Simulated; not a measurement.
# Hf(0001) / 6.0 Å vacuum / Zr(0001) under bias

How does Hf(0001) / 6.0 Å vacuum / Zr(0001) conduct as the bias rises, and where does the voltage fall?

Method: plane-wave DFT, PBEsol, PAW files; density and current solved under bias between two reservoirs (Landauer), atoms on ideal sites; PAW set soft_1.

### 1. The starting structure

The cell holds 20 atoms: 10 Hf and 10 Zr. Cell: a = 3.197 Å, b = 3.197 Å, c = 66.436 Å, α = 90.0°, β = 90.0°, γ = 120.0°. It derives from Hf and Zr. Regions: left lead, 10 atoms (10 Hf); right lead, 10 atoms (10 Zr). Vacuum lies along c.

### 2. Current against voltage

The density is solved on a 7×7 mesh with one point along the slab's normal, since vacuum closes the cell; the transmission takes a finer 20×20 mesh, because tunnelling weighs small parts of the zone. The current is taken at 300 K, and the energy step of 0.036 eV resolves that Fermi function; the density is filled with the wider smearing of 0.1 eV, which the coarser mesh needs. The outer part of each lead acts as a reservoir. Both signs of the bias are run because the two electrodes differ.

File input.yaml:

```yaml
crystal:
  lattice:
    - [3.1967, 0.0, 0.0]
    - [-1.59835, 2.7684234083, 0.0]
    - [0.0, 0.0, 66.4359524169]
  atoms:
    - { symbol: Hf, position: [0.3333333333, 0.6666666667, 0.1053646368] }
    - { symbol: Hf, position: [0.6666666667, 0.3333333333, 0.1434298697] }
    - { symbol: Hf, position: [0.3333333333, 0.6666666667, 0.1814951026] }
    - { symbol: Hf, position: [0.6666666667, 0.3333333333, 0.2195603355] }
    - { symbol: Hf, position: [0.3333333333, 0.6666666667, 0.2576255683] }
    - { symbol: Hf, position: [0.6666666667, 0.3333333333, 0.2956908012] }
    - { symbol: Hf, position: [0.3333333333, 0.6666666667, 0.3337560341] }
    - { symbol: Hf, position: [0.6666666667, 0.3333333333, 0.371821267] }
    - { symbol: Hf, position: [0.3333333333, 0.6666666667, 0.4098864998] }
    - { symbol: Hf, position: [0.6666666667, 0.3333333333, 0.4479517327] }
    - { symbol: Zr, position: [0.6666666667, 0.3333333333, 0.5382642786] }
    - { symbol: Zr, position: [0.3333333333, 0.6666666667, 0.5778610658] }
    - { symbol: Zr, position: [0.6666666667, 0.3333333333, 0.6174578529] }
    - { symbol: Zr, position: [0.3333333333, 0.6666666667, 0.6570546401] }
    - { symbol: Zr, position: [0.6666666667, 0.3333333333, 0.6966514273] }
    - { symbol: Zr, position: [0.3333333333, 0.6666666667, 0.7362482145] }
    - { symbol: Zr, position: [0.6666666667, 0.3333333333, 0.7758450016] }
    - { symbol: Zr, position: [0.3333333333, 0.6666666667, 0.8154417888] }
    - { symbol: Zr, position: [0.6666666667, 0.3333333333, 0.855038576] }
    - { symbol: Zr, position: [0.3333333333, 0.6666666667, 0.8946353632] }
kpoints:
  mp_grid: { grid: [7, 7, 1] }
hamiltonian:
  xc: pbesol
  pseudopotentials: { kind: paw, paw: { folder: soft_1 }, xc_functional: pbe }
scf:
  occupations: { method: fermi_dirac, width: 0.1 }
  max_iter: 80
output:
  current_voltage:
    leads: [[4, 6], [14, 16]]
    bias: [0.5, -0.5, 1.0, -1.0]
    kmesh: [20, 20]
    de: 0.036
    electrode_ends: [9, 10]
  write_potential: true
  write_density: true
  volumetric_format: npy
  elf: true
```

Launch:

```sh
$ dft run input.yaml --threads 8 --pin off --max-ram 15360MiB --backend cpu --events-out ev --progress --plain --runs-dir out
```

Numbers of over 12 decimals in the logs are rounded to 6 here.

Log:

```text
Engine: dft, aarch64-unknown-linux-gnu
Pseudopotentials: kind: paw
Pseudopotential: Hf, paw, valence charge 26, recommended cutoff 420 eV (normal), soft_1/Hf.paw
Pseudopotential: Zr, paw, valence charge 12, recommended cutoff 420 eV (normal), soft_1/Zr.paw
Functional definition: PBEsol
  exchange = pbesol_x
  correlation = pbesol_c
Crystal: 20 atoms, lattice volume = 587.946 Å³
Basis set: ecut = 420 eV, 11659 PW (Γ)
Bands: 228, of which v1, the nominal top of the filled ones, is band 190 counted from 1 (189 counted from 0)
Symmetry: 6 space group operations
Space group: P3m1 (ITA 156), of the structure as read, at distance tolerance 8.4e-5 Å
k-points: 8 of 49 (time reversal used)
Non-local potential: Hf, projectors of the file, l = 0: 3, l = 1: 2, l = 2: 2, l = 3: 3
Non-local potential: Zr, projectors of the file, l = 0: 3, l = 1: 2, l = 2: 2, l = 3: 1
PAW form: soft (Blöchl's): semilocal exchange-correlation on the pseudo side does not see the compensation charge
PAW frozen core: Hf, regenerated for the run's functional, and the local potential with it (the file was generated under x = pbe(κ = 0.804, μ = 0.219515), c = pbe(β = 0.066725))
PAW frozen core: Zr, regenerated for the run's functional, and the local potential with it (the file was generated under x = pbe(κ = 0.804, μ = 0.219515), c = pbe(β = 0.066725))
PAW one-centre angular grid: Hf, 590 points (default); XC on 64 Gauss nodes
PAW one-centre angular grid: Zr, 590 points (default); XC on 64 Gauss nodes
Initial wavefunctions: pseudopotential atomic-orbital guess
Functional: x = pbesol(κ = 0.804, μ = 0.123457), c = pbesol(β = 0.046)
SCF iter   1: F=—  HF=-197279.536681 eV  |F-HF|=—  |Δ(HF+E_count)|=         —  Δρ=4.03e-2  dr2=1.75e3  ethr=3.10e-3  ⟨swp⟩=6.6  Hψ=5985  notcnv=0  defer=4
preconditioner: auto → LDOS  [metal: Δε(μ)=0.005 eV  Ē_g=16.117 eV  σ=0.100 eV  W_gap=0.01  n_scr=190 (ndim 8)  ℏωp=28.2 eV  f_vac=0.192  D(μ)=22.96/eV (n_scr^D=230)  β→1.0]
SCF iter   2: F=—  HF=-197284.174172 eV  |F-HF|=—  |Δ(HF+E_count)|=    4.64e0  Δρ=4.84e-2  dr2=1.14e3  ethr=3.10e-3  ⟨swp⟩=9.9  Hψ=8728  notcnv=0  defer=10
SCF iter   3: F=—  HF=-197271.367953 eV  |F-HF|=—  |Δ(HF+E_count)|=    1.28e1  Δρ=1.58e-2  dr2=8.55e1  ethr=3.10e-3  ⟨swp⟩=6.0  Hψ=4791  notcnv=0  defer=3
SCF iter   4: F=—  HF=-197270.720300 eV  |F-HF|=—  |Δ(HF+E_count)|=   6.48e-1  Δρ=9.49e-3  dr2=1.42e1  ethr=3.10e-3  ⟨swp⟩=4.0  Hψ=2889  notcnv=0  defer=4
SCF iter   5: F=—  HF=-197270.504870 eV  |F-HF|=—  |Δ(HF+E_count)|=   2.15e-1  Δρ=3.47e-3  dr2=3.36e0  ethr=3.10e-3  ⟨swp⟩=2.1  Hψ=2049  notcnv=0  defer=4
SCF iter   6: F=—  HF=-197270.466041 eV  |F-HF|=—  |Δ(HF+E_count)|=   3.88e-2  Δρ=1.86e-3  dr2=1.14e-1  ethr=8.83e-4  ⟨swp⟩=2.5  Hψ=1968  notcnv=0  defer=4
SCF iter   7: F=—  HF=-197270.453535 eV  |F-HF|=—  |Δ(HF+E_count)|=   1.25e-2  Δρ=1.11e-3  dr2=1.80e-1  ethr=3.00e-5  ⟨swp⟩=2.4  Hψ=3795  notcnv=0  defer=4
SCF iter   8: F=—  HF=-197270.450982 eV  |F-HF|=—  |Δ(HF+E_count)|=   2.55e-3  Δρ=3.18e-4  dr2=5.99e-3  ethr=3.00e-5  ⟨swp⟩=2.4  Hψ=2921  notcnv=0  defer=4
SCF iter   9: F=—  HF=-197270.451278 eV  |F-HF|=—  |Δ(HF+E_count)|=   2.96e-4  Δρ=1.58e-4  dr2=1.71e-3  ethr=1.58e-6  ⟨swp⟩=2.2  Hψ=2829  notcnv=0  defer=4
SCF iter  10: F=—  HF=-197270.451442 eV  |F-HF|=—  |Δ(HF+E_count)|=   1.64e-4  Δρ=9.14e-5  dr2=9.87e-4  ethr=4.49e-7  ⟨swp⟩=2.4  Hψ=2872  notcnv=0  defer=4
SCF iter  11: F=—  HF=-197270.451426 eV  |F-HF|=—  |Δ(HF+E_count)|=   1.63e-5  Δρ=3.05e-5  dr2=4.23e-5  ethr=2.60e-7  ⟨swp⟩=2.1  Hψ=2499  notcnv=0  defer=4
SCF iter  12: F=—  HF=-197270.450991 eV  |F-HF|=—  |Δ(HF+E_count)|=   4.35e-4  Δρ=1.25e-5  dr2=2.08e-6  ethr=1.11e-8  ⟨swp⟩=3.9  Hψ=3946  notcnv=0  defer=4
SCF iter  13: F=—  HF=-197270.450992 eV  |F-HF|=—  |Δ(HF+E_count)|=   1.43e-6  Δρ=5.59e-6  dr2=7.61e-7  ethr=5.47e-10  ⟨swp⟩=8.1  Hψ=5849  notcnv=0  defer=4
SCF iter  14: F=—  HF=-197270.450992 eV  |F-HF|=—  |Δ(HF+E_count)|=   2.69e-7  Δρ=2.38e-6  dr2=1.66e-7  ethr=2.00e-10  ⟨swp⟩=4.2  Hψ=3718  notcnv=0  defer=4
SCF iter  15: F=-197270.450992 eV  HF=-197270.450992 eV  |F-HF|=5.15e-8  |Δ(HF+E_count)|=   2.56e-9  Δρ=7.87e-7  dr2=5.72e-8  ethr=2.63e-11  ⟨swp⟩=29.9  Hψ=16115  notcnv=0
SCF 1 converged in 15 iterations: F = -197270.450992 eV  dr2 = 5.72e-8
  greatest PAW one-centre occupation: 0.998 electrons in one spin orbital (limit 2), on the Hf atom at site 0 (counted from 0), in its partial waves of l = 0
bias +0 V, iteration  1: dr2 2.18e-1 eV, mean Fermi level 11.4162 eV
bias +0 V, iteration  2: dr2 4.68e-3 eV, mean Fermi level 11.4163 eV
bias +0 V, iteration  3: dr2 3.93e-3 eV, mean Fermi level 11.4174 eV
bias +0 V, iteration  4: dr2 2.16e-4 eV, mean Fermi level 11.4180 eV
bias +0 V, iteration  5: dr2 4.30e-5 eV, mean Fermi level 11.4181 eV
bias +0 V, iteration  6: dr2 1.80e-6 eV, mean Fermi level 11.4182 eV
bias +0 V, iteration  7: dr2 2.54e-7 eV, mean Fermi level 11.4183 eV
bias +0 V, iteration  8: dr2 5.16e-8 eV, mean Fermi level 11.4183 eV
bias +0.5 V, iteration  1: dr2 5.25e2 eV, mean Fermi level 11.4121 eV
bias +0.5 V, iteration  2: dr2 5.23e1 eV, mean Fermi level 11.4351 eV
bias +0.5 V, iteration  3: dr2 9.02e0 eV, mean Fermi level 11.4305 eV
bias +0.5 V, iteration  4: dr2 2.68e-1 eV, mean Fermi level 11.4278 eV
bias +0.5 V, iteration  5: dr2 6.15e-3 eV, mean Fermi level 11.4280 eV
bias +0.5 V, iteration  6: dr2 7.69e-4 eV, mean Fermi level 11.4281 eV
bias +0.5 V, iteration  7: dr2 1.58e-4 eV, mean Fermi level 11.4280 eV
bias +0.5 V, iteration  8: dr2 6.62e-5 eV, mean Fermi level 11.4280 eV
bias +0.5 V, iteration  9: dr2 5.25e-6 eV, mean Fermi level 11.4280 eV
bias +0.5 V, iteration 10: dr2 4.59e-7 eV, mean Fermi level 11.4280 eV
bias +0.5 V, iteration 11: dr2 4.30e-8 eV, mean Fermi level 11.4280 eV
bias -0.5 V, iteration  1: dr2 2.06e-1 eV, mean Fermi level 11.4090 eV
bias -0.5 V, iteration  2: dr2 1.06e-2 eV, mean Fermi level 11.4120 eV
bias -0.5 V, iteration  3: dr2 9.97e-4 eV, mean Fermi level 11.4143 eV
bias -0.5 V, iteration  4: dr2 5.74e-4 eV, mean Fermi level 11.4148 eV
bias -0.5 V, iteration  5: dr2 5.93e-5 eV, mean Fermi level 11.4152 eV
bias -0.5 V, iteration  6: dr2 1.41e-5 eV, mean Fermi level 11.4153 eV
bias -0.5 V, iteration  7: dr2 2.41e-6 eV, mean Fermi level 11.4154 eV
bias -0.5 V, iteration  8: dr2 4.94e-7 eV, mean Fermi level 11.4154 eV
bias -0.5 V, iteration  9: dr2 4.01e-8 eV, mean Fermi level 11.4154 eV
bias +1 V, iteration  1: dr2 2.73e-1 eV, mean Fermi level 11.4248 eV
bias +1 V, iteration  2: dr2 4.00e-2 eV, mean Fermi level 11.4325 eV
bias +1 V, iteration  3: dr2 3.09e-2 eV, mean Fermi level 11.4363 eV
bias +1 V, iteration  4: dr2 8.20e-3 eV, mean Fermi level 11.4386 eV
bias +1 V, iteration  5: dr2 5.13e-4 eV, mean Fermi level 11.4395 eV
bias +1 V, iteration  6: dr2 1.39e-4 eV, mean Fermi level 11.4395 eV
bias +1 V, iteration  7: dr2 1.80e-5 eV, mean Fermi level 11.4396 eV
bias +1 V, iteration  8: dr2 8.02e-6 eV, mean Fermi level 11.4396 eV
bias +1 V, iteration  9: dr2 8.17e-7 eV, mean Fermi level 11.4396 eV
bias +1 V, iteration 10: dr2 2.15e-7 eV, mean Fermi level 11.4396 eV
bias +1 V, iteration 11: dr2 1.13e-8 eV, mean Fermi level 11.4396 eV
bias -1 V, iteration  1: dr2 2.21e0 eV, mean Fermi level 11.4027 eV
bias -1 V, iteration  2: dr2 4.49e-2 eV, mean Fermi level 11.4102 eV
bias -1 V, iteration  3: dr2 3.15e-2 eV, mean Fermi level 11.4161 eV
bias -1 V, iteration  4: dr2 4.55e-2 eV, mean Fermi level 11.4171 eV
bias -1 V, iteration  5: dr2 1.08e-2 eV, mean Fermi level 11.4182 eV
bias -1 V, iteration  6: dr2 1.21e-3 eV, mean Fermi level 11.4188 eV
bias -1 V, iteration  7: dr2 9.93e-5 eV, mean Fermi level 11.4192 eV
bias -1 V, iteration  8: dr2 7.12e-6 eV, mean Fermi level 11.4193 eV
bias -1 V, iteration  9: dr2 7.21e-7 eV, mean Fermi level 11.4193 eV
bias -1 V, iteration 10: dr2 3.33e-7 eV, mean Fermi level 11.4192 eV
bias -1 V, iteration 11: dr2 2.55e-8 eV, mean Fermi level 11.4192 eV
transmission: 180 of 1716 steps passed
transmission: 346 of 1716 steps passed
[...]
transmission: 1716 of 1716 steps passed
WARN: The input density's exchange-correlation potential varies sharply where the density is thin. Do not read a vacuum level from v_tot or v_xc, or from such a field of the output density. On a cell that repeats whose density bears no net charge and no dipole along the vacuum's axis use v_es (v_loc + v_h of the components); under efield.dipole_correction with no amplitude use v_es + v_field, which holds any external [...]
SCF converged after 15 iterations
Free energy (F): -197270.450992 eV
Harris-Foulkes:  -197270.450992 eV  (|F-HF|=5.15e-8)
Internal energy: -197269.613170 eV  (E = F + TS)
E sigma→0 (E₀):  -197270.032081 eV
Entropy (-TS):   -0.837822 eV (-41.891 meV/atom)
Fermi energy:    11.422695 eV
--- Per-component energies (eV) ---
  E_band       = -3109.900347
  E_kinetic    = 7234.058530
  E_local      = -1296027.242695  (includes V_loc(G=0)·N_el)
  E_nonlocal   = 1413.992875
  E_hartree    = 645088.561361
  E_xc         = -4169.348761
  E_vxc        = -4352.081190  (∫ρ·V_xc dr)
  E_paw        = -104850.120706  (= ΣΔE_a)
  E_vpaw       = -1555.982841  (= ΣTr[D̂ρ^β])
  E_aug_tail   = 0.000672  (compensation charges beyond the density's cutoff)
  E_ewald      = 554026.317782
  E_core_change = 14.167771  (= ΣΔE_core)
  E_smearing   = -0.837822  (= −TS)
  E_closure    = 0.000000  (closes the sum)
  Σ components = -197270.450992   (vs F -197270.450992, Δ=0.00e0)
--- Band table (eV; the first three rows and the last of 8) ---
  k-point 0: bands = [... 186 lower, 12.1368, 12.2397, 12.2397, 12.2463, 12.2463, 12.2500, 12.3061, 12.3061, ... 34 higher]
  k-point 1: bands = [... 186 lower, 11.6119, 11.6456, 11.6719, 11.7077, 11.7667, 11.8382, 11.8699, 11.9275, ... 34 higher]
  k-point 2: bands = [... 186 lower, 11.0031, 11.0116, 11.2800, 11.3240, 11.3941, 11.4351, 11.6683, 11.7261, ... 34 higher]
  k-point 7: bands = [... 186 lower, 10.7955, 10.8019, 11.0960, 11.1561, 11.1984, 11.2645, 11.2816, 11.3396, ... 34 higher]
--- Current–voltage curve ---
  leads      : [4, 6] from 7.00 to 29.76 and [14, 16] from 35.76 to 59.44 Å, reservoirs outside 21.48 and 44.37
  electrodes : end at 29.76 and 35.76 Å
  density    : 320 bands, filled at a thermal energy of 1.000e-1 eV; current at 300 K
  bias (V)   current (A)   every other point   every other energy   edges, levels   drop (V)   electrons moved   misfit (meV)   iterations
        +0      0.0000e0            0.0000e0             0.0000e0        0.0000e0     +0.000            0.00e0           73.1   8
      +0.5     2.6410e-6           2.7037e-6            2.6350e-6       1.6577e-7     +0.438           2.44e-3           56.8   11
      -0.5    -9.7909e-7          -8.1109e-7           -9.8073e-7       2.1641e-9     -0.449          -4.17e-3           95.9   9
        +1     5.6890e-6           5.8145e-6            5.6991e-6       1.7342e-8     +0.901           9.75e-3           70.1   11
        -1    -3.6918e-6          -3.8598e-6           -3.6885e-6       3.5012e-8     -0.918          -1.28e-2          107.2   11
  At 0 V the conductance is 6.3231e-6 S, 7.1449e13 S/m².
```

It took 19 min on 8 threads of Arm Neoverse V1, shared host; peak memory 7.2 GiB; 2 h of CPU time.

This step gave:

- free energy: -197270.4510 eV
- energy at zero smearing: -197270.0321 eV
- Fermi energy: 11.42 eV
- conductance at 0 V: 7.14e13 S/m²
- conductance at 0 V per cell: 0.08161 G₀
- current at 0.5 V: 2.64e-6 A
- voltage drop at 0.5 V: 0.4380 V
- current at -0.5 V: -9.79e-7 A
- voltage drop at -0.5 V: -0.4492 V
- current at 1 V: 5.69e-6 A
- voltage drop at 1 V: 0.9008 V
- current at -1 V: -3.69e-6 A
- voltage drop at -1 V: -0.9175 V
- cell area: 8.850 Å²
- I/V at the lowest positive bias, per cell: 0.06817 G₀

Cell area 8.850 Å². Current through one cell, I against bias:

| bias (V) | current through one cell, I (μA) |
| --- | --- |
| -1.000 | -3.69 |
| -0.500 | -0.979 |
| 0.000 | 0 |
| 0.500 | 2.64 |
| 1.000 | 5.69 |

Curves for up to five of the biases; the window between the two Fermi levels is ±V/2. Table of transmission per spin, zone mean by energy, zero at the mean Fermi level; read off at these points:

| energy (eV) | 0 V | 0.5 V | -0.5 V | 1 V | -1 V |
| --- | --- | --- | --- | --- | --- |
| -0.792 | - | - | - | 0.00160 | 1.1e-4 |
| -0.720 | - | - | - | 9.2e-4 | 1.4e-4 |
| -0.648 | - | - | - | 5.6e-4 | 3.0e-4 |
| -0.612 | - | - | - | 0.00114 | 4.9e-4 |
| -0.540 | - | 0.0547 | 0.0466 | 0.00276 | 0.00306 |
| -0.468 | - | 0.0503 | 0.0517 | 0.00275 | 0.00501 |
| -0.396 | - | 0.0574 | 0.0440 | 0.0173 | 0.00193 |
| -0.360 | - | 0.0509 | 0.0436 | 0.0366 | 0.00236 |
| -0.288 | 0.116 | 0.0605 | 0.0472 | 0.0698 | 0.00397 |
| -0.216 | 0.0825 | 0.0483 | 0.0401 | 0.101 | 0.00748 |
| -0.144 | 0.0910 | 0.0302 | 0.0113 | 0.104 | 0.0199 |
| -0.108 | 0.0887 | 0.0469 | 0.0144 | 0.0991 | 0.0224 |
| -0.036 | 0.0962 | 0.0704 | 0.0251 | 0.0969 | 0.0751 |
| 0.000 | 0.0945 | 0.0804 | 0.0261 | 0.0913 | 0.0668 |
| 0.036 | 0.0747 | 0.0820 | 0.0235 | 0.0835 | 0.0639 |
| 0.108 | 0.0562 | 0.0939 | 0.0274 | 0.0829 | 0.0679 |
| 0.144 | 0.0604 | 0.0900 | 0.0290 | 0.0840 | 0.0818 |
| 0.180 | 0.0653 | 0.0821 | 0.0212 | 0.0928 | 0.0876 |
| 0.216 | 0.0537 | 0.0854 | 0.0200 | 0.0920 | 0.0747 |
| 0.288 | 0.0908 | 0.0617 | 0.0325 | 0.0773 | 0.0765 |
| 0.360 | - | 0.0612 | 0.0757 | 0.0820 | 0.0809 |
| 0.396 | - | 0.0641 | 0.0818 | 0.0731 | 0.0749 |
| 0.468 | - | 0.0617 | 0.115 | 0.0840 | 0.0694 |
| 0.540 | - | 0.0562 | 0.103 | 0.0568 | 0.0707 |
| 0.612 | - | - | - | 0.0451 | 0.105 |
| 0.648 | - | - | - | 0.0405 | 0.107 |
| 0.720 | - | - | - | 0.0366 | 0.124 |
| 0.792 | - | - | - | 0.0363 | 0.103 |

Table of open channels of the leads at 0 V, zone mean by energy, zero at the Fermi level:

| energy (eV) | channels left | channels right |
| --- | --- | --- |
| -0.288 | 0.45 | 0.637 |
| -0.252 | 0.57 | 0.547 |
| -0.216 | 0.525 | 0.458 |
| -0.180 | 0.495 | 0.502 |
| -0.144 | 0.585 | 0.532 |
| -0.108 | 0.615 | 0.532 |
| -0.072 | 0.645 | 0.627 |
| -0.036 | 0.645 | 0.605 |
| 0.000 | 0.665 | 0.59 |
| 0.036 | 0.74 | 0.785 |
| 0.072 | 0.77 | 0.845 |
| 0.108 | 0.74 | 0.905 |
| 0.144 | 0.725 | 1.21 |
| 0.180 | 0.843 | 1.34 |
| 0.216 | 0.905 | 1.4 |
| 0.252 | 0.965 | 1.34 |
| 0.288 | 1.11 | 1.22 |

The Hartree potential energy less that at 0 V, planar mean by z:

| z (Å) | 0.5 V (eV) | -0.5 V (eV) | 1 V (eV) | -1 V (eV) |
| --- | --- | --- | --- | --- |
| 2.5 | 0.144 | -0.144 | 0.291 | -0.275 |
| 5.0 | 0.260 | -0.256 | 0.522 | -0.502 |
| 7.5 | 0.260 | -0.253 | 0.523 | -0.500 |
| 10.0 | 0.259 | -0.254 | 0.521 | -0.500 |
| 12.5 | 0.259 | -0.252 | 0.519 | -0.498 |
| 15.0 | 0.256 | -0.249 | 0.514 | -0.491 |
| 17.5 | 0.252 | -0.243 | 0.503 | -0.477 |
| 20.0 | 0.240 | -0.228 | 0.481 | -0.455 |
| 22.5 | 0.229 | -0.223 | 0.471 | -0.453 |
| 25.0 | 0.226 | -0.222 | 0.466 | -0.433 |
| 27.5 | 0.194 | -0.194 | 0.401 | -0.403 |
| 30.0 | 0.228 | -0.219 | 0.505 | -0.438 |
| 32.5 | -0.0785 | -0.104 | -0.225 | -0.331 |
| 35.0 | -0.212 | 0.242 | -0.421 | 0.484 |
| 37.5 | -0.195 | 0.210 | -0.417 | 0.427 |
| 40.0 | -0.219 | 0.218 | -0.447 | 0.446 |
| 42.5 | -0.210 | 0.216 | -0.443 | 0.448 |
| 45.0 | -0.218 | 0.228 | -0.447 | 0.470 |
| 47.5 | -0.226 | 0.236 | -0.453 | 0.482 |
| 50.0 | -0.233 | 0.241 | -0.468 | 0.490 |
| 52.5 | -0.238 | 0.246 | -0.475 | 0.498 |
| 55.0 | -0.240 | 0.247 | -0.478 | 0.501 |
| 57.5 | -0.240 | 0.247 | -0.478 | 0.501 |
| 60.0 | -0.241 | 0.249 | -0.481 | 0.504 |
| 62.5 | -0.204 | 0.207 | -0.403 | 0.421 |
| 65.0 | -0.0715 | 0.0725 | -0.139 | 0.155 |

Valence density in the ca plane at fractional y = 0.333, with atoms of Hf and Zr within 0.2 Å of it. It is the smooth field of the valence electrons, not physical close to the nuclei.

Ten steps, logarithmic in the rise over the least value, from '0' (0 e/Å³) to '9' (45 e/Å³), each cell a mean:
```
32100000000123321000000000001233100000000001
86210000000157852000000000002444310000000013
97310000000269972000000000003444310000000024
75200000000147752000000000002444310000000013
32100011000012320000000000001222100001100001
10000111100001100000000000000010000011110000
00000122100000000000000000000000000012210000
10000111100001100000000000000011000011110000
```
Columns run along c (16.0 Å, from fractional 0.37 to 0.61 of the cell), rows up along a (3.2 Å). Atoms in or near the plane, at fractional coordinates: Hf at (0.45, 0.67), Zr at (0.54, 0.67).

(Continued in part 2 of 2.)

[Logs are printed without paths, hosts, clocks, repeated set-up lines and the standing remarks that a program may print on its own settings, such as how far it seeks lower states.]

[Hosts, paths, dates, database ids (printed as entryN), source tags and the programs' standing remarks are cut or masked in the printed files.]
